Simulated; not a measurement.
# What other settings do to the phonons of SiPb (model cell, started as wurtzite)

Aim: a phonon run on SiPb (model cell, started as wurtzite) at the usual settings, then tests of other inputs against it.

Calculated with an electronic-structure code; DFT r2SCAN, scalar-relativistic, plane waves, PAW.

The structure was built from a prototype and need not be the compound's stable phase.

### 1. Set-up

The structure is hexagonal, space group P6_3mc (No. 186). The conventional cell has a = 4.375 Å, b = 4.375 Å, c = 7.204 Å, α = 90.00°, β = 90.00°, γ = 120.00°. Nearest to Pb lie 4 Si at 2.68 to 2.70 Å. Nearest to Si lie 4 Pb at 2.68 to 2.70 Å. Farther neighbours are not listed.

### 2. Zone-centre response

The cell comes from relaxations at this level that are not shown. The zone centre is the only wavevector solved here; it holds the modes that light can see, as far as symmetry allows. No field response is asked, since the mesh shows no gap.

The input, input.yaml:

```yaml
crystal:
  lattice:
    - [4.3746298536, 3.019e-06, 0.0]
    - [-2.1873175414, 3.7885390759, 0.0]
    - [0.0, 0.0, 7.203755799]
  atoms:
    - { symbol: Pb, position: [0.3333333333, 0.6666666667, 0.000236559] }
    - { symbol: Pb, position: [0.6666666667, 0.3333333333, 0.500236559] }
    - { symbol: Si, position: [0.3333333333, 0.6666666667, 0.374763441] }
    - { symbol: Si, position: [0.6666666667, 0.3333333333, 0.874763441] }
kpoints:
  mp_grid: { grid: [12, 12, 6] }
hamiltonian:
  xc: r2scan
scf:
  occupations: { method: methfessel_paxton, width: 0.2 }
output:
  eigenvalues: true
phonons:
  method: dfpt
```

Command:

```sh
> dft run input.yaml --threads 4 --pin off --max-ram 7168MiB --backend cpu --events-out ev --progress --plain --runs-dir out
```

Numbers of over 12 decimals in the logs are rounded to 6 here.

Log:

```text
Engine: dft, aarch64-unknown-linux-gnu
Pseudopotentials: kind: paw
Pseudopotential: Pb, paw, valence charge 14, recommended cutoff 500 eV (meta_gga), Pb.paw
Pseudopotential: Si, paw, valence charge 4, recommended cutoff 500 eV (meta_gga), Si.paw
Functional definition: r2SCAN
  parameter k0 = 0.174
  parameter k1 = 0.065
  parameter a1 = 4.9479
  exchange = r2scan_x(k0 = k0, k1 = k1, a1 = a1)
  correlation = r2scan_c
Crystal: 4 atoms, lattice volume = 119.391 Å³
Basis set: ecut = 500 eV, 3009 PW (Γ), exchange–correlation on 160×160×270 points (125 copies of the dense FFT grid, shifted against one another)
Bands: 22, of which v1, the nominal top of the filled ones, is band 18 counted from 1 (17 counted from 0)
Symmetry: 12 space group operations
k-points: 242 of 864 (irreducible under 2 space group operations, time reversal used)
Non-local potential: Pb, projectors of the file, l = 0: 2, l = 1: 2, l = 2: 2, l = 3: 2
Non-local potential: Si, projectors of the file, l = 0: 2, l = 1: 2, l = 2: 2
PAW form: soft (Blöchl's): semilocal exchange-correlation on the pseudo side does not see the compensation charge
PAW frozen core: Pb, regenerated for the run's functional (the file was generated under x = pbe(κ = 0.804, μ = 0.219515), c = pbe(β = 0.066725))
PAW frozen core: Si, regenerated for the run's functional (the file was generated under x = pbe(κ = 0.804, μ = 0.219515), c = pbe(β = 0.066725))
PAW one-centre angular grid: Pb, 590 points (default); XC on 160 Gauss nodes
PAW one-centre angular grid: Si, 302 points (default); XC on 160 Gauss nodes
Initial density: superposition of atomic densities (neutral atoms: chi_scale 0, normalization atom), corrected by the library's trained network
Initial wavefunctions: pseudopotential atomic-orbital guess
Functional: x = r2scan, c = r2scan; τ floored in thin density (d = 2e-4 eV/Å³)
SCF iter   1: F=—  HF=-25118.112210 eV  |F-HF|=—  |Δ(HF+E_count)|=         —  Δρ=6.90e-3  dr2=4.91e-2  dr2_τ=2.35e-2  ethr=1.77e-3  ⟨swp⟩=6.4  Hψ=26850  notcnv=0
preconditioner: auto → Resta (q_TF=auto, 2.234 Å⁻¹)  ε∞=3.0  [insulator: Δε(μ)=0.142 eV  Ē_g=14.510 eV  σ=0.200 eV  W_gap=0.54  n_scr=22 (ndim 8)  ℏωp=20.4 eV  f_vac=0.028  D(μ)=0.13/eV (n_scr^D=0)  ε∞_Penn≈3.0]
SCF iter   2: F=—  HF=-25118.125904 eV  |F-HF|=—  |Δ(HF+E_count)|=   1.37e-2  S|Δr|=    0.00e0  Δρ=2.96e-3  dr2=6.53e-3  dr2_τ=2.42e-4  ethr=1.36e-4  ⟨swp⟩=3.0  Hψ=12119  notcnv=0
SCF iter   3: F=—  HF=-25118.124770 eV  |F-HF|=—  |Δ(HF+E_count)|=   1.13e-3  S|Δr|=    0.00e0  Δρ=7.62e-4  dr2=4.41e-4  dr2_τ=8.08e-6  ethr=1.81e-5  ⟨swp⟩=2.7  Hψ=7457  notcnv=0
SCF iter   4: F=—  HF=-25118.124720 eV  |F-HF|=—  |Δ(HF+E_count)|=   4.94e-5  S|Δr|=    0.00e0  Δρ=9.29e-5  dr2=1.25e-5  dr2_τ=2.79e-7  ethr=1.23e-6  ⟨swp⟩=2.5  Hψ=7487  notcnv=0
SCF iter   5: F=—  HF=-25118.124723 eV  |F-HF|=—  |Δ(HF+E_count)|=   2.78e-6  S|Δr|=    0.00e0  Δρ=1.39e-5  dr2=2.32e-7  dr2_τ=1.92e-8  ethr=3.48e-8  ⟨swp⟩=2.1  Hψ=8964  notcnv=0
SCF iter   6: F=—  HF=-25118.124720 eV  |F-HF|=—  |Δ(HF+E_count)|=   2.82e-6  S|Δr|=    0.00e0  Δρ=4.22e-6  dr2=2.66e-8  dr2_τ=2.49e-9  ethr=6.44e-10  ⟨swp⟩=2.0  Hψ=9713  notcnv=0
SCF iter   7: F=—  HF=-25118.124720 eV  |F-HF|=—  |Δ(HF+E_count)|=   7.28e-9  S|Δr|=    0.00e0  Δρ=8.81e-7  dr2=9.41e-10  dr2_τ=2.91e-11  ethr=7.40e-11  ⟨swp⟩=2.1  Hψ=9680  notcnv=0
SCF iter   8: F=—  HF=-25118.124720 eV  |F-HF|=—  |Δ(HF+E_count)|=   1.01e-9  S|Δr|=    0.00e0  Δρ=1.77e-7  dr2=3.79e-11  dr2_τ=1.03e-12  ethr=2.61e-12  ⟨swp⟩=2.0  Hψ=7399  notcnv=0
SCF iter   9: F=-25118.124720 eV  HF=-25118.124720 eV  |F-HF|=7.28e-12  |Δ(HF+E_count)|=  4.37e-11  S|Δr|=    0.00e0  Δρ=2.90e-8  dr2=8.50e-13  dr2_τ=3.17e-14  ethr=1.00e-12  ⟨swp⟩=9.0  Hψ=32948  notcnv=0
SCF 1 converged in 9 iterations: F = -25118.124720 eV  dr2 = 8.50e-13
  greatest PAW one-centre occupation: 0.975 electrons in one spin orbital (limit 2), on the Pb atom at site 0 (counted from 0), in its partial waves of l = 2
DFPT response loops at Γ: preconditioner auto → Kerker (q_TF=auto, 2.234 Å⁻¹) (partly filled bands, converged f_vac=0.027); β = 1.00, the filter's whole step (`scf.mixing.beta` (0.50) is not read by the response loops under this deck's `scf.mixing.preconditioner`; to damp them name `kerker` or `kerker_dos`, under which they read `scf.mixing.beta`, and type it under 1.00, their step now; both keys bind the ground state too); Broyden in place of MSR1
SCF converged after 9 iterations
Stability not checked: this state was not tested for a lower state beside it, because cold or Methfessel-Paxton smearing, or corrected tetrahedra, fill the levels in a way that the test cannot read (fill_not_monotonic; see scf.lower_state_search)
Free energy (F): -25118.124720 eV
Harris-Foulkes:  -25118.124720 eV  (|F-HF|=7.28e-12)
Internal energy: -25118.125781 eV  (E = F + TS)
E sigma→0 (E₀):  -25118.124985 eV
Entropy (-TS):   0.001061 eV (0.265 meV/atom)
Fermi energy:    7.116480 eV
Step filling:    the computed levels leave a gap of 0.0000 eV = 0.0 smearing widths at the electron count; against every level under it full and every level over it empty, smearing changes F+E_penalty+E_count by -0.112 meV and its σ→0 estimate by -0.377 meV
--- Per-component energies (eV) ---
  E_band       = -182.572828
  E_kinetic    = 659.138644
  E_local      = -2749.381395  (includes V_loc(G=0)·N_el)
  E_nonlocal   = 752.011052
  E_hartree    = 1111.560196
  E_xc         = -513.885475
  E_vxc        = -382.998068  (∫ρ·V_xc dr)
  E_paw        = -21916.823911  (= ΣΔE_a)
  E_vpaw       = -709.572520  (= ΣTr[D̂ρ^β])
  E_aug_tail   = 0.000049  (compensation charges beyond the density's cutoff)
  E_vtau       = 25.109012  (kinetic-family band-sum trace: ∫τ·v_τ [+ j·A + Jᵃ·Aᵃ] dr)
  E_ewald      = -2462.523078
  E_core_change = 1.778139  (= ΣΔE_core)
  E_smearing   = 0.001061  (= −TS)
  E_closure    = 0.000000  (closes the sum)
  Σ components = -25118.124720   (vs F -25118.124720, Δ=0.00e0)
--- Band table (eV; the first three rows and the last of 242) ---
  k-point 0: bands = [... 14 lower, 5.7886, 6.0709, 6.7711, 7.0233, 7.2196, 7.2196, 9.3384, 9.3384]
  k-point 1: bands = [... 14 lower, 5.8561, 5.8561, 6.8467, 7.0665, 7.0665, 7.6500, 9.4929, 9.4929]
  k-point 2: bands = [... 14 lower, 6.0524, 6.0524, 6.7245, 6.7245, 7.0683, 7.7552, 9.8555, 9.8555]
  k-point 241: bands = [... 14 lower, 3.8669, 3.8669, 5.0770, 5.0770, 8.4320, 8.4320, 10.8748, 10.8748]
--- Phonons (Γ-DFPT): 4 representative perturbations + reference, on 242 of 864 k-points (Σ response iterations 34) ---
  k mesh reduced under 2 symmetry operations, with k and −k counted as one. Each operation leaves every solved perturbation unchanged. A smaller set is not considered because the functional reads the kinetic-energy density
  ASR residual: 8.637e-5 → 0.000e0 eV/Å²; symmetrization residual: 5.585e-5 eV/Å²
  ASR residual per site (eV/Å²): 3.25e-5 3.25e-5 8.64e-5 8.64e-5
  Γ frequencies (cm⁻¹): 0.00 0.00 0.00 32.92 32.92 114.81 291.31 291.31 300.21 300.94 300.94 314.75
  non-analytic LO–TO correction: not included (Born effective charges unavailable; polar crystals: no LO–TO splitting at Γ)
```

It took 7.1 min on 4 threads of Arm Neoverse V1, shared host; peak memory 4.1 GiB.

The column dr2 measures how far the density is from self-consistency, as an energy; F and HF (Harris–Foulkes) agree once it is small.

Numbers from this step:

* volume per atom: 29.85 Å³
* gap on the k-mesh: 0 eV
* sum-rule residual before enforcement: 8.64e-5 eV/Å²
* point group: 6mm
* highest optical mode at the zone centre (no LO-TO term): 314.8 cm⁻¹
* lowest optical zone-centre mode: 32.92 cm⁻¹

Patterns of degenerate modes are one choice out of their space. The modes at Γ (shares of kinetic energy by element, %):

```tsv
mode	frequency (cm⁻¹)	symmetry	Pb %	Si %
1	0.0	acoustic	88	12
2	0.0	acoustic	88	12
3	0.0	acoustic	88	12
4	32.9	E2	90	10
5	32.9	E2	90	10
6	114.8	B1	100	0
7	291.3	E2	10	90
8	291.3	E2	10	90
9	300.2	A1	12	88
10	300.9	E1	12	88
11	300.9	E1	12	88
12	314.8	B1	0	100
```

Displacements in mode 5 (32.9 cm⁻¹), the largest set to 1:
```
Pb1  0.31  1.00  0.00
Pb2 -0.31 -1.00  0.00
Si3 -0.29 -0.93  0.00
Si4  0.29  0.93  0.00
```

Displacements in mode 11 (300.9 cm⁻¹), the largest set to 1:
```
Pb1 -0.14  0.00  0.00
Pb2 -0.14  0.00  0.00
Si3  1.00  0.00  0.00
Si4  1.00  0.00  0.00
```

Before it was imposed, the acoustic sum rule was missed by 8.6e-5 eV/Å². Small misses are needed for a sound result but don't prove that mesh and cutoff are converged. The lowest optical mode is real, 32.9 cm⁻¹.

### 3. Test: Raman on, field off

The change under test: Raman on, field off. Against the base run the input also has a cap on SCF iterations.

Changes to input.yaml since step 2:

```diff
@@ -16,2 +16,3 @@
   occupations: { method: methfessel_paxton, width: 0.2 }
+  max_iter: 80
 output:
@@ -20 +21,3 @@
   method: dfpt
+  raman: true
+  dielectric: false
```

Log:

```text
Error: invalid value for `phonons.raman`: set without dielectric: true under method: dfpt — Raman tensors are formed of the response to a field; remove raman, or set dielectric: true
```

It took 0.02 s on 4 threads; peak memory 0.031 GiB.

The input was rejected at the start.

The program's message: “Error: invalid value for `phonons.raman`: set without dielectric: true under method: dfpt — Raman tensors are formed of the response to a field; remove raman, or set dielectric: true”

The fault put into the input: Raman tensors without the field response.

### 4. Test: response accuracy high

The change under test: response accuracy high. The key sets when the response loops end. Against the base run the input also has a 2×2×2 q mesh.

input.yaml, the sections that differ from step 3:

```yaml
scf:
  occupations: { method: methfessel_paxton, width: 0.2 }
phonons:
  method: dfpt
  qmesh: [2, 2, 2]
  temperatures: { t_max: 1000, t_step: 50 }
  qpath:
    path:
      - [[0.0, 0.0, 0.0], [0.5, 0.0, 0.0], [0.33333333, 0.33333333, 0.0], [0.0, 0.0, 0.0], [0.0, 0.0, 0.5], [0.5, 0.0, 0.5], [0.33333333, 0.33333333, 0.5], [0.0, 0.0, 0.5]]
      - [[0.5, 0.0, 0.5], [0.5, 0.0, 0.0]]
      - [[0.33333333, 0.33333333, 0.5], [0.33333333, 0.33333333, 0.0]]
    npoints: 10
  response_accuracy: high
# crystal, kpoints, hamiltonian, output: as in step 3
```

Log:

```text
Warning: phonons: the dynamical matrix that this run interpolates holds no multipole term above the dipole-dipole one, and a site of this crystal is no centre of inversion, so its interpolated transverse optical and acoustic branches and sound speeds can stay off near Gamma, and the density of states and the thermodynamics with them. What a run solves at a wave vector of phonons.qpoints, Gamma apart, where the deck admits one, is free of this, and under fd what a larger phonons.supercell samples
Engine: dft, aarch64-unknown-linux-gnu
Pseudopotentials: kind: paw
Pseudopotential: Pb, paw, valence charge 14, recommended cutoff 500 eV (meta_gga), Pb.paw
Pseudopotential: Si, paw, valence charge 4, recommended cutoff 500 eV (meta_gga), Si.paw
Functional definition: r2SCAN
  parameter k0 = 0.174
  parameter k1 = 0.065
  parameter a1 = 4.9479
  exchange = r2scan_x(k0 = k0, k1 = k1, a1 = a1)
  correlation = r2scan_c
Crystal: 4 atoms, lattice volume = 119.391 Å³
Basis set: ecut = 500 eV, 3009 PW (Γ), exchange–correlation on 160×160×270 points (125 copies of the dense FFT grid, shifted against one another)
Bands: 22, of which v1, the nominal top of the filled ones, is band 18 counted from 1 (17 counted from 0)
Symmetry: 12 space group operations
k-points: 242 of 864 (irreducible under 2 space group operations, time reversal used)
Non-local potential: Pb, projectors of the file, l = 0: 2, l = 1: 2, l = 2: 2, l = 3: 2
Non-local potential: Si, projectors of the file, l = 0: 2, l = 1: 2, l = 2: 2
PAW form: soft (Blöchl's): semilocal exchange-correlation on the pseudo side does not see the compensation charge
PAW frozen core: Pb, regenerated for the run's functional (the file was generated under x = pbe(κ = 0.804, μ = 0.219515), c = pbe(β = 0.066725))
PAW frozen core: Si, regenerated for the run's functional (the file was generated under x = pbe(κ = 0.804, μ = 0.219515), c = pbe(β = 0.066725))
PAW one-centre angular grid: Pb, 590 points (default); XC on 160 Gauss nodes
PAW one-centre angular grid: Si, 302 points (default); XC on 160 Gauss nodes
Initial density: superposition of atomic densities (neutral atoms: chi_scale 0, normalization atom), corrected by the library's trained network
Initial wavefunctions: pseudopotential atomic-orbital guess
Functional: x = r2scan, c = r2scan; τ floored in thin density (d = 2e-4 eV/Å³)
SCF iter   1: F=—  HF=-25118.112210 eV  |F-HF|=—  |Δ(HF+E_count)|=         —  Δρ=6.90e-3  dr2=4.91e-2  dr2_τ=2.35e-2  ethr=1.77e-3  ⟨swp⟩=6.4  Hψ=26850  notcnv=0
preconditioner: auto → Resta (q_TF=auto, 2.234 Å⁻¹)  ε∞=3.0  [insulator: Δε(μ)=0.142 eV  Ē_g=14.510 eV  σ=0.200 eV  W_gap=0.54  n_scr=22 (ndim 8)  ℏωp=20.4 eV  f_vac=0.028  D(μ)=0.13/eV (n_scr^D=0)  ε∞_Penn≈3.0]
SCF iter   2: F=—  HF=-25118.125904 eV  |F-HF|=—  |Δ(HF+E_count)|=   1.37e-2  S|Δr|=    0.00e0  Δρ=2.96e-3  dr2=6.53e-3  dr2_τ=2.42e-4  ethr=1.36e-4  ⟨swp⟩=3.0  Hψ=12119  notcnv=0
SCF iter   3: F=—  HF=-25118.124770 eV  |F-HF|=—  |Δ(HF+E_count)|=   1.13e-3  S|Δr|=    0.00e0  Δρ=7.62e-4  dr2=4.41e-4  dr2_τ=8.08e-6  ethr=1.81e-5  ⟨swp⟩=2.7  Hψ=7457  notcnv=0
SCF iter   4: F=—  HF=-25118.124720 eV  |F-HF|=—  |Δ(HF+E_count)|=   4.94e-5  S|Δr|=    0.00e0  Δρ=9.29e-5  dr2=1.25e-5  dr2_τ=2.79e-7  ethr=1.23e-6  ⟨swp⟩=2.5  Hψ=7487  notcnv=0
SCF iter   5: F=—  HF=-25118.124723 eV  |F-HF|=—  |Δ(HF+E_count)|=   2.78e-6  S|Δr|=    0.00e0  Δρ=1.39e-5  dr2=2.32e-7  dr2_τ=1.92e-8  ethr=3.48e-8  ⟨swp⟩=2.1  Hψ=8964  notcnv=0
SCF iter   6: F=—  HF=-25118.124720 eV  |F-HF|=—  |Δ(HF+E_count)|=   2.82e-6  S|Δr|=    0.00e0  Δρ=4.22e-6  dr2=2.66e-8  dr2_τ=2.49e-9  ethr=6.44e-10  ⟨swp⟩=2.0  Hψ=9713  notcnv=0
SCF iter   7: F=—  HF=-25118.124720 eV  |F-HF|=—  |Δ(HF+E_count)|=   7.28e-9  S|Δr|=    0.00e0  Δρ=8.81e-7  dr2=9.41e-10  dr2_τ=2.91e-11  ethr=7.40e-11  ⟨swp⟩=2.1  Hψ=9680  notcnv=0
SCF iter   8: F=—  HF=-25118.124720 eV  |F-HF|=—  |Δ(HF+E_count)|=   1.01e-9  S|Δr|=    0.00e0  Δρ=1.77e-7  dr2=3.79e-11  dr2_τ=1.03e-12  ethr=2.61e-12  ⟨swp⟩=2.0  Hψ=7399  notcnv=0
SCF iter   9: F=-25118.124720 eV  HF=-25118.124720 eV  |F-HF|=7.28e-12  |Δ(HF+E_count)|=  4.37e-11  S|Δr|=    0.00e0  Δρ=2.90e-8  dr2=8.50e-13  dr2_τ=3.17e-14  ethr=1.00e-12  ⟨swp⟩=9.0  Hψ=32948  notcnv=0
SCF 1 converged in 9 iterations: F = -25118.124720 eV  dr2 = 8.50e-13
[...]
k-points: 76 of 864 (time reversal used)
[...]
eigensolver tolerance schedule: the retry pair's looser diagonalisation over-reported the residual by 732033.71 of it (diagonalisation noise at an unbounded share of the residual, at the tolerance the schedule requests for it); recorded, not acted on — ethr = c·dr2/N_el stays at c = 1.0e-1
[...]
SCF 2 converged in 4 iterations: F = -25118.124720 eV  dr2 = 4.09e-12
[...]
phonons: the bands overlap, so this run is a metal and interpolates without the dipole-dipole term. If the crystal is really an insulator or semiconductor, its LO-TO splitting is missing
DFPT response loops at Γ: preconditioner auto → Kerker (q_TF=auto, 2.234 Å⁻¹) (partly filled bands, converged f_vac=0.027); β = 1.00, the filter's whole step (`scf.mixing.beta` (0.50) is not read by the response loops under this deck's `scf.mixing.preconditioner`; to damp them name `kerker` or `kerker_dos`, under which they read `scf.mixing.beta`, and type it under 1.00, their step now; both keys bind the ground state too); Broyden in place of MSR1
NSCF: frozen V_eff on 76 k-points
WARN: eigensolver did not converge in 3 slots of this pass, the one above among them; of largest residual over every band (k=25): 1 band(s) unlocked (lowest unlocked band 21, counted from 0; max residual 1.36e-4 eV among the unlocked bands, 1.36e-4 eV over every band); of lowest unlocked band (k=10): band 21
NSCF: frozen V_eff on 872 k-points
DFPT response loops at q = (0, 0, -0.5) (fractional): mixed as the last ones told, above
NSCF: frozen V_eff on 872 k-points
DFPT response loops at q = (0, -0.5, 0) (fractional): mixed as the last ones told, above
```

Elapsed: 21 min, on 4 threads; peak memory 4.8 GiB.

The run was cut off at the time limit after its SCF cycle had converged; no result of it is taken.

(Continued in part 2 of 2.)

[Logs are printed without paths, hosts, clocks, repeated set-up lines and the standing remarks that a program may print on its own settings, such as how far it seeks lower states.]

[Hosts, paths, dates, database ids (printed as entryN), source tags and the programs' standing remarks are cut or masked in the printed files.]
